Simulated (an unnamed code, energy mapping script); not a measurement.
**EuAl2Ga2: energy mapping under PBEsol+U (12 eV)**

Wanted: the magnetic order of EuAl2Ga2, its couplings and an estimate of its ordering temperature, by PBEsol+U (12 eV).

Method: PBEsol with U = 12 eV on Eu f, ortho-atomic projectors; plane waves, U on orthogonalised atomic orbitals unless named otherwise, collinear spin, no spin–orbit coupling, in the unnamed code.

## (1) The starting structure

Symmetry: I4/mmm, No. 139, tetragonal system. Conventional cell: a = 4.272 Å, b = 4.272 Å, c = 10.961 Å, α = 90.00°, β = 90.00°, γ = 90.00°. Nearest to Eu lie 8 Ga at 3.27 Å and 8 Al at 3.47 Å. Al has 4 Ga at 2.60 Å and 4 Al at 3.02 Å and 4 Eu at 3.47 Å nearest. Nearest to Ga lie 1 Ga at 2.50 Å and 4 Al at 2.60 Å and 4 Eu at 3.27 Å. Farther neighbours are not listed.

The cell comes from a database of computed structures, and need not be the one that the compound takes in experiment.

A Hubbard U penalises fractional filling of the shell. It raises the cost of virtual hops to the neighbours, so couplings that rest on such hops usually weaken.

## (2) Seed run in the crystal's own cell

A corrected shell can settle in several orbital fillings. One parallel run, with an occupation width a fifth wider than the orders use, therefore is to supply the occupation matrices. All orders start from them.

Input file input.yaml:

```yaml
crystal:
  lattice:
    - [-2.136152074, 2.136152074, 5.480605518]
    - [2.136152074, -2.136152074, 5.480605518]
    - [2.136152074, 2.136152074, -5.480605518]
  atoms:
    - { symbol: Eu, position: [0.0, 0.0, 0.0], spin: 7.0 }
    - { symbol: Al, position: [0.75, 0.25, 0.5] }
    - { symbol: Al, position: [0.25, 0.75, 0.5] }
    - { symbol: Ga, position: [0.61412168, 0.61412168, 0.0] }
    - { symbol: Ga, position: [0.38587832, 0.38587832, 0.0] }
magnetization:
  spin_polarized: true
kpoints:
  mp_grid: { grid: [9, 9, 9] }
hamiltonian:
  xc: pbesol
  hubbard:
    sites: [{ species: Eu, l: f, u_eff: 12.0 }]
    projectors: ortho-atomic
scf:
  occupations: { method: fermi_dirac, width: 0.12 }
output:
  eigenvalues: true
```

Started as:

```
dft run input.yaml --threads 4 --pin off --max-ram 8192MiB --backend cpu --events-out ev --progress --plain --runs-dir out
```

Numbers of over 12 decimals in the logs are rounded to 6 here.

What it wrote:

```text
basis.fft_grid_basis auto: the FFT boxes are laid along the combinations [[1, 0, 1], [0, 1, 1], [0, 0, 1]] of the cell's own vectors, 4.272, 4.272 and 6.258 Å long. The dense box has 30×30×45 points. Along the cell's own vectors, as sized, it would have 45×45×45, 2.25 times as many. Of the 16 symmetry operations that the crystal satisfies within crystal.symmetry.tolerance (time reversal apart; of a slab, those that k [...]
Engine: dft, aarch64-unknown-linux-gnu
Pseudopotentials: kind: paw
Pseudopotential: Eu, paw, valence charge 17, recommended cutoff 420 eV (normal), Eu.paw
Pseudopotential: Al, paw, valence charge 3, recommended cutoff 420 eV (normal), Al.paw
Pseudopotential: Ga, paw, valence charge 13, recommended cutoff 420 eV (normal), Ga.paw
Functional definition: PBEsol
  exchange = pbesol_x
  correlation = pbesol_c
Crystal: 5 atoms, lattice volume = 100.035 Å³
Basis set: ecut = 420 eV, 1971 PW (Γ), FFT grids on a1+a3, a2+a3, a3
Bands: 38, of which v1, the nominal top of the filled ones, is band 25 counted from 1 (24 counted from 0)
Symmetry: 16 space group operations
Space group: I4/mmm (ITA 139), of the structure as read, at distance tolerance 4.6e-5 Å
Magnetic group: BNS 139.531 (UNI 1191), of the structure as read, at distance tolerance 4.6e-5 Å
k-points: 75 of 729
Non-local potential: Eu, projectors of the file, l = 0: 3, l = 1: 2, l = 2: 2, l = 3: 3
Non-local potential: Al, projectors of the file, l = 0: 2, l = 1: 2, l = 2: 1
Non-local potential: Ga, projectors of the file, l = 0: 2, l = 1: 2, l = 2: 3, l = 3: 1
PAW form: soft (Blöchl's): semilocal exchange-correlation on the pseudo side does not see the compensation charge
PAW frozen core: Eu, regenerated for the run's functional, and the local potential with it (the file was generated under x = pbe(κ = 0.804, μ = 0.219515), c = pbe(β = 0.066725))
PAW frozen core: Al, regenerated for the run's functional, and the local potential with it (the file was generated under x = pbe(κ = 0.804, μ = 0.219515), c = pbe(β = 0.066725))
PAW frozen core: Ga, regenerated for the run's functional, and the local potential with it (the file was generated under x = pbe(κ = 0.804, μ = 0.219515), c = pbe(β = 0.066725))
PAW one-centre angular grid: Eu, 590 points (default); XC on 64 Gauss nodes
PAW one-centre angular grid: Al, 110 points (default); XC on 64 Gauss nodes
PAW one-centre angular grid: Ga, 590 points (default); XC on 64 Gauss nodes
Initial density: superposition of atomic densities (chi_scale 0.1, normalization cell, long waves kept (reshape's long-wave potential 0.00 eV rms))
Initial wavefunctions: pseudopotential atomic-orbital guess
Functional: x = pbesol(κ = 0.804, μ = 0.123457), c = pbesol(β = 0.046)
[...]
SCF iter   5: F=—  HF=-17201.642395 eV  |F-HF|=—  |Δ(HF+E_count)|=   1.36e-6  Δρ=4.97e-6 (↑4.43e-6 ↓4.97e-6)  dr2=1.22e-7  dr2_m=1.38e-9  M=7.107 μB ∫|m|=7.245 μB  β_m=0.66  ethr=9.92e-9  ⟨swp⟩=2.5  Hψ=8696  notcnv=0
iter 6 met the thresholds in force, and the SCF goes on: an eigenvalue changes by 0.91 meV, over its tolerance of 0.50 meV (output.eigenvalues, Limitations)
SCF iter   6: F=-17201.642395 eV  HF=-17201.642395 eV  |F-HF|=4.28e-8  |Δ(HF+E_count)|=   4.68e-8  Δρ=2.38e-6 (↑2.33e-6 ↓2.38e-6)  dr2=3.88e-8  dr2_m=2.41e-10  M=7.107 μB ∫|m|=7.245 μB  β_m=0.64  ethr=2.04e-10  ⟨swp⟩=6.2  Hψ=20601  notcnv=0
SCF iter   7: F=-17201.642395 eV  HF=-17201.642395 eV  |F-HF|=3.52e-9  |Δ(HF+E_count)|=   1.26e-8  Δρ=1.03e-6 (↑8.23e-7 ↓1.03e-6)  dr2=6.59e-9  dr2_m=1.23e-10  M=7.107 μB ∫|m|=7.245 μB  ethr=7.91e-11  ⟨swp⟩=1.2  Hψ=14995  notcnv=0
SCF 1 converged in 7 iterations: F = -17201.642395 eV  dr2 = 6.59e-9
[...]
SCF converged after 21 iterations (14 of them in the search for the orbital order of the open f shells)
an eigenvalue changed by more than its tolerance at an iteration that met the thresholds in force, so the SCF went on 1 time: the last check found none over its tolerance
Magnetization: 7.1072 μB (28.0536 up, 20.9464 down)
Absolute magnetization: 7.2455 μB (∫|ρ↑−ρ↓|, with the PAW one-centre terms)
Spin contamination: 0.0709 ħ² per cell (⟨S²⟩ above its minimum at these occupations)
Per-site moments (μB) at R_I (Å): [(6.972025, 1.348760), (-0.011328, 1.074199), (-0.011328, 1.074199), (-0.00791623, 1.032002), (-0.00791623, 1.032002)]
Free energy (F): -17201.642395 eV
Harris-Foulkes:  -17201.642395 eV  (|F-HF|=3.52e-9)
Internal energy: -17201.565522 eV  (E = F + TS)
E sigma→0 (E₀):  -17201.603959 eV
Entropy (-TS):   -0.076872 eV (-15.374 meV/atom)
Fermi energy:    10.175476 eV
--- Per-component energies (eV) ---
  E_band       = -76.583103
  E_kinetic    = 629.113322
  E_local      = -6245.412278  (includes V_loc(G=0)·N_el)
  E_nonlocal   = 1352.750717
  E_hartree    = 2827.952956
  E_xc         = -392.917649
  E_vxc        = -378.393199  (∫ρ·V_xc dr)
  E_hubbard    = 0.235077  (on-site DFT+U / exact-exchange correction)
  E_vhub       = -41.359463  (the Hubbard potential's part of the band-sum identity)
  E_paw        = -11094.467212  (= ΣΔE_a)
  E_vpaw       = -1049.184464  (= ΣTr[D̂ρ^β])
  E_aug_tail   = -0.000229  (compensation charges beyond the density's cutoff)
  E_ewald      = -4281.171291
  E_core_change = 2.351065  (= ΣΔE_core)
  E_smearing   = -0.076872  (= −TS)
  E_closure    = 0.000000  (closes the sum)
  Σ components = -17201.642395   (vs F -17201.642395, Δ=0.00e0)
--- Band table (eV; the first three rows and the last of 150) ---
  k-point 0 ↑: bands = [... 21 lower, 5.6278, 5.6515, 5.7590, 7.7729, 7.7729, 9.6421, 9.7969, 10.6436, ... 9 higher]
  k-point 1 ↑: bands = [... 21 lower, 5.6290, 5.7028, 5.7351, 6.9400, 7.6970, 9.0728, 9.4716, 10.8426, ... 9 higher]
  k-point 2 ↑: bands = [... 21 lower, 5.6175, 5.7308, 5.9238, 6.0015, 7.5898, 8.1743, 8.3552, 11.8385, ... 9 higher]
  k-point 74 ↓: bands = [... 21 lower, 10.4829, 11.1607, 11.7485, 12.9301, 13.6020, 13.6322, 13.9402, 14.2451, ... 9 higher]
Occupation matrices written to <dir>
```

Elapsed: 53 s, on 4 threads of Arm Neoverse V1, shared host; peak memory 0.77 GiB.

Reading the cycles: dr2 is the Hartree energy of the density residual (eV), the measure of convergence; HF is the Harris–Foulkes estimate of the energy, which meets the free energy F at convergence.

Read from the output:

| Item | Value |
| --- | --- |
| final state | ferromagnetic |
| electrons in the corrected shells | 6.972 e |
| largest moment | 6.972 μB |

## (3) Run 1 (parallel; cell A, 10 atoms)

Each cell gets its own parallel run on the same mesh, so that most of the mesh error cancels in the differences.

Input file input.yaml:

```yaml
crystal:
  lattice:
    - [4.272304148, 0.0, 0.0]
    - [-2.136152074, 2.136152074, 5.480605518]
    - [0.0, -8.544608296, 0.0]
  atoms:
    - { symbol: Eu, position: [0.0, 0.0, 0.5], spin: 7.0 }
    - { symbol: Eu, position: [0.0, 0.0, 0.0], spin: 7.0 }
    - { symbol: Al, position: [0.25, 0.5, 0.375] }
    - { symbol: Al, position: [0.25, 0.5, 0.875] }
    - { symbol: Al, position: [0.75, 0.5, 0.625] }
    - { symbol: Al, position: [0.75, 0.5, 0.125] }
    - { symbol: Ga, position: [0.61412168, 0.22824336, 0.80706084] }
    - { symbol: Ga, position: [0.61412168, 0.22824336, 0.30706084] }
    - { symbol: Ga, position: [0.38587832, 0.77175664, 0.69293916] }
    - { symbol: Ga, position: [0.38587832, 0.77175664, 0.19293916] }
magnetization:
  spin_polarized: true
kpoints:
  mp_grid: { grid: [7, 7, 4] }
hamiltonian:
  xc: pbesol
  hubbard:
    sites:
      - { species: Eu, l: f, u_eff: 12.0 }
      - { site: 0, l: f, u_eff: 12.0, starting_ns: [{ spin: up, occupation_matrix: eu1_major }, { spin: down, occupation_matrix: eu1_minor }] }
      - { site: 1, l: f, u_eff: 12.0, starting_ns: [{ spin: up, occupation_matrix: eu1_major }, { spin: down, occupation_matrix: eu1_minor }] }
    projectors: ortho-atomic
    occupation_matrices:
      eu1_major:
        matrix:
          - [0.996, 0.0, 0.0, 0.0, 0.0, 0.0, 0.0]
          - [0.0, 0.995, 0.0, 0.0, 0.0, 0.0, 0.0]
          - [0.0, 0.0, 0.995, 0.0, 0.0, 0.0, 0.0]
          - [0.0, 0.0, 0.0, 0.996, 0.0, 0.0, 0.0]
          - [0.0, 0.0, 0.0, 0.0, 0.994, 0.0, 0.0]
          - [0.0, 0.0, 0.0, 0.0, 0.0, 0.995, 0.0]
          - [0.0, 0.0, 0.0, 0.0, 0.0, 0.0, 0.995]
      eu1_minor:
        matrix:
          - [0.001, 0.0, 0.0, 0.0, 0.0, 0.0, 0.0]
          - [0.0, 0.001, 0.0, 0.0, 0.0, 0.0, 0.0]
          - [0.0, 0.0, 0.001, 0.0, 0.0, 0.0, 0.0]
          - [0.0, 0.0, 0.0, 0.001, 0.0, 0.0, 0.0]
          - [0.0, 0.0, 0.0, 0.0, 0.001, 0.0, 0.0]
          - [0.0, 0.0, 0.0, 0.0, 0.0, 0.001, 0.0]
          - [0.0, 0.0, 0.0, 0.0, 0.0, 0.0, 0.001]
scf:
  occupations: { method: fermi_dirac, width: 0.1 }
output:
  eigenvalues: true
```

What it wrote:

```text
[...]
Crystal: 10 atoms, lattice volume = 200.070 Å³
Basis set: ecut = 420 eV, 3925 PW (Γ)
Bands: 68, of which v1, the nominal top of the filled ones, is band 49 counted from 1 (48 counted from 0)
Symmetry: 8 space group operations
[...]
k-points: 60 of 196
[...]
Starting moments: Σ|m| = 14 μB on 2 of 10 sites
[...]
SCF iter   1: F=—  HF=-34400.296373 eV  |F-HF|=—  |Δ(HF+E_count)|=         —  Δρ=2.06e-1 (↑2.06e-1 ↓1.56e-1)  dr2=6.59e0  dr2_m=5.96e1  M=14.840 μB ∫|m|=15.165 μB  β_m=1.00  ethr=3.10e-3  ⟨swp⟩=9.2  Hψ=40778  notcnv=0  defer=1
[...]
SCF iter   5: F=—  HF=-34400.567563 eV  |F-HF|=—  |Δ(HF+E_count)|=    3.71e0  Δρ=4.36e-3 (↑2.22e-3 ↓4.36e-3)  dr2=1.38e-2  dr2_m=1.76e-2  M=14.189 μB ∫|m|=14.505 μB  β_m=0.30  ethr=4.08e-5  ⟨swp⟩=2.5  Hψ=16442  notcnv=0  defer=640
[...]
spin-set hold released at iteration 5 (site moments contracting): the magnetisation degrees of freedom join the quasi-Newton model from the next iteration; the mixer history was flushed
SCF iter   6: F=—  HF=-34401.897346 eV  |F-HF|=—  |Δ(HF+E_count)|=    1.33e0  Δρ=4.32e-3 (↑2.73e-3 ↓4.32e-3)  dr2=8.14e-3  dr2_m=2.13e-2  M=14.182 μB ∫|m|=14.492 μB  β_m=0.62  ethr=1.41e-5  ⟨swp⟩=2.0  Hψ=14982  notcnv=0  defer=641
[...]
SCF iter  13: F=-34403.279791 eV  HF=-34403.279791 eV  |F-HF|=3.82e-9  |Δ(HF+E_count)|=   2.48e-8  Δρ=1.49e-6 (↑1.49e-6 ↓1.23e-6)  dr2=1.18e-8  dr2_m=3.66e-10  M=14.181 μB ∫|m|=14.480 μB  ethr=3.32e-11  ⟨swp⟩=3.2  Hψ=18823  notcnv=0
SCF 1 converged in 13 iterations: F = -34403.279791 eV  dr2 = 1.18e-8
[...]
SCF converged after 13 iterations
Magnetization: 14.1812 μB (56.0906 up, 41.9094 down)
Absolute magnetization: 14.4799 μB (∫|ρ↑−ρ↓|, with the PAW one-centre terms)
[...]
Per-site moments (μB) at R_I (Å): [(6.969609, 1.348760), (6.969609, 1.348760), (-0.012356, 1.074199), (-0.012356, 1.074199), (-0.012356, 1.074199), (-0.012356, 1.074199), (-0.00894418, 1.032002), (-0.00894418, 1.032002), (-0.00894418, 1.032002), (-0.00894418, 1.032002)]
Free energy (F): -34403.279791 eV
[...]
Internal energy: -34403.177671 eV  (E = F + TS)
E sigma→0 (E₀):  -34403.228731 eV
Entropy (-TS):   -0.102120 eV (-10.212 meV/atom)
Fermi energy:    10.170289 eV
[...]
--- Specified on-site occupations, and those of the state reported ---
  electrons in the specified blocks: 13.9460 specified, 13.9433 found
  site 0 (l=f) ↑: largest change of an orbital's occupation 0.0006; electrons 6.9660 specified, 6.9662 found; spectral distance 0.0010
[...]
site 0 (l=f) ↓: largest change of an orbital's occupation 0.0005; electrons 0.0070 specified, 0.0055 found; spectral distance 0.0009
[...]
--- Band table (eV; the first three rows and the last of 120) ---
  k-point 0 ↑: bands = [... 45 lower, 5.6799, 5.7312, 5.7556, 5.9483, 7.7775, 7.7777, 8.5894, 9.4685, ... 15 higher]
  k-point 1 ↑: bands = [... 45 lower, 5.6638, 5.8240, 5.8299, 6.2314, 7.1132, 7.9143, 8.5515, 8.5692, ... 15 higher]
  k-point 2 ↑: bands = [... 45 lower, 5.6371, 5.9289, 5.9289, 6.6048, 6.6048, 8.2354, 8.2354, 8.2605, ... 15 higher]
  k-point 59 ↓: bands = [... 45 lower, 11.9467, 12.3602, 12.9820, 13.1437, 13.7898, 13.8308, 14.3371, 15.1032, ... 15 higher]
Occupation matrices written to <dir>
```

Run time: 52 s. Hardware: 4 threads; peak memory 1.7 GiB; 3.1 min of CPU time.

Spin moment in the sphere by atom:

| atom | spin moment in the sphere (μB) |
| --- | --- |
| Eu1 | 6.97 |
| Eu2 | 6.97 |
| Al3 | -0.01 |
| Al4 | -0.01 |
| Al5 | -0.01 |
| Al6 | -0.01 |
| Ga7 | -0.01 |
| Ga8 | -0.01 |
| Ga9 | -0.01 |
| Ga10 | -0.01 |

The run ends ferromagnetic.

## (4) Order 2: compensated +−, cell A of 10 atoms

This order reverses 2 of the 4 neighbours at 4.27 Å, 4 of the 4 neighbours at 6.04 Å and 4 of the 8 neighbours at 6.26 Å, counted for an average magnetic atom.

Edit input.yaml of step 3 so:

```diff
@@ -7,3 +7,3 @@
     - { symbol: Eu, position: [0.0, 0.0, 0.5], spin: 7.0 }
-    - { symbol: Eu, position: [0.0, 0.0, 0.0], spin: 7.0 }
+    - { symbol: Eu, position: [0.0, 0.0, 0.0], spin: -7.0 }
     - { symbol: Al, position: [0.25, 0.5, 0.375] }
@@ -26,3 +26,3 @@
       - { site: 0, l: f, u_eff: 12.0, starting_ns: [{ spin: up, occupation_matrix: eu1_major }, { spin: down, occupation_matrix: eu1_minor }] }
-      - { site: 1, l: f, u_eff: 12.0, starting_ns: [{ spin: up, occupation_matrix: eu1_major }, { spin: down, occupation_matrix: eu1_minor }] }
+      - { site: 1, l: f, u_eff: 12.0, starting_ns: [{ spin: up, occupation_matrix: eu1_minor }, { spin: down, occupation_matrix: eu1_major }] }
     projectors: ortho-atomic
```

What it wrote:

```text
[...]
Crystal: 10 atoms, lattice volume = 200.070 Å³
Basis set: ecut = 420 eV, 3925 PW (Γ)
Bands: 68, of which v1, the nominal top of the filled ones, is band 49 counted from 1 (48 counted from 0)
Symmetry: 4 space group operations
[...]
k-points: 60 of 196
[...]
Starting moments: Σ|m| = 14 μB on 2 of 10 sites
Starting magnetic order: antiferromagnet; a translation exchanges its spin sublattices: spin-degenerate at every k-point
[...]
SCF iter   1: F=—  HF=-34400.344890 eV  |F-HF|=—  |Δ(HF+E_count)|=         —  Δρ=1.83e-1 (↑1.83e-1 ↓1.83e-1)  dr2=6.59e0  dr2_m=5.96e1  M=0.000 μB ∫|m|=15.115 μB  β_m=1.00  ethr=3.10e-3  ⟨swp⟩=7.2  Hψ=19557  notcnv=0  defer=113
[...]
SCF iter  13: F=-34403.278591 eV  HF=-34403.278591 eV  |F-HF|=1.64e-8  |Δ(HF+E_count)|=   4.53e-9  Δρ=1.23e-6 (↑1.23e-6 ↓1.23e-6)  dr2=5.49e-9  dr2_m=1.59e-9  M=0.000 μB ∫|m|=14.414 μB  ethr=4.91e-11  ⟨swp⟩=2.2  Hψ=12576  notcnv=0
SCF 1 converged in 13 iterations: F = -34403.278591 eV  dr2 = 5.49e-9
[...]
SCF converged after 13 iterations
[...]
Magnetization: 0.0000 μB (49.0000 up, 49.0000 down)
Absolute magnetization: 14.4169 μB (∫|ρ↑−ρ↓|, with the PAW one-centre terms)
[...]
Per-site moments (μB) at R_I (Å): [(6.969376, 1.348760), (-6.969376, 1.348760), (-0.000811021, 1.074199), (0.000811021, 1.074199), (-0.000811021, 1.074199), (0.000811021, 1.074199), (1.7479746105917066e-5, 1.032002), (-1.7479746106015796e-5, 1.032002), (-1.7479746105887413e-5, 1.032002), (1.7479746105921962e-5, 1.032002)]
Free energy (F): -34403.278591 eV
[...]
Internal energy: -34403.178013 eV  (E = F + TS)
E sigma→0 (E₀):  -34403.228302 eV
Entropy (-TS):   -0.100579 eV (-10.058 meV/atom)
Fermi energy:    10.175773 eV
[...]
--- Specified on-site occupations, and those of the state reported ---
  electrons in the specified blocks: 13.9460 specified, 13.9438 found
[...]
--- Band table (eV; the first three rows and the last of 120) ---
  k-point 0 ↑: bands = [... 45 lower, 9.4117, 9.5753, 9.9062, 9.9462, 10.0710, 10.6290, 10.6384, 10.8095, ... 15 higher]
  k-point 1 ↑: bands = [... 45 lower, 8.5942, 9.1823, 9.7709, 10.0889, 10.3538, 10.3708, 11.1142, 11.2690, ... 15 higher]
  k-point 2 ↑: bands = [... 45 lower, 8.3180, 8.3850, 9.8249, 9.9999, 10.2059, 10.2837, 11.6734, 11.9964, ... 15 higher]
  k-point 59 ↓: bands = [... 45 lower, 7.9280, 8.0270, 8.4275, 8.7079, 10.5744, 11.2561, 11.6443, 11.8104, ... 15 higher]
Occupation matrices written to <dir>
```

Wall time 29 s (4 threads); peak memory 1.7 GiB.

Spin moment in the sphere by atom:

| atom | spin moment in the sphere (μB) |
| --- | --- |
| Eu1 | 6.97 |
| Eu2 | -6.97 |
| Al3 | 0.00 |
| Al4 | 0.00 |
| Al5 | 0.00 |
| Al6 | 0.00 |
| Ga7 | 0.00 |
| Ga8 | 0.00 |
| Ga9 | 0.00 |
| Ga10 | 0.00 |

The run ends antiferromagnetic, 0.21 meV a magnetic atom above the parallel order of its cell (energies taken at zero occupation width, not the printed F).

(Part 1 of 3 ends here.)

[Logs and program files are shortened in this print: banners, set-up blocks, solver, clock and traceback lines can be left out without a mark of their own.]

[Logs are printed without paths, hosts, clocks, repeated set-up lines and the standing remarks that a program may print on its own settings, such as how far it seeks lower states.]

[Hosts, paths, dates, database ids (printed as entryN), source tags and the programs' standing remarks are cut or masked in the printed files.]

[Where a cell is said to come from a database of computed structures, the database is the Materials Project.]
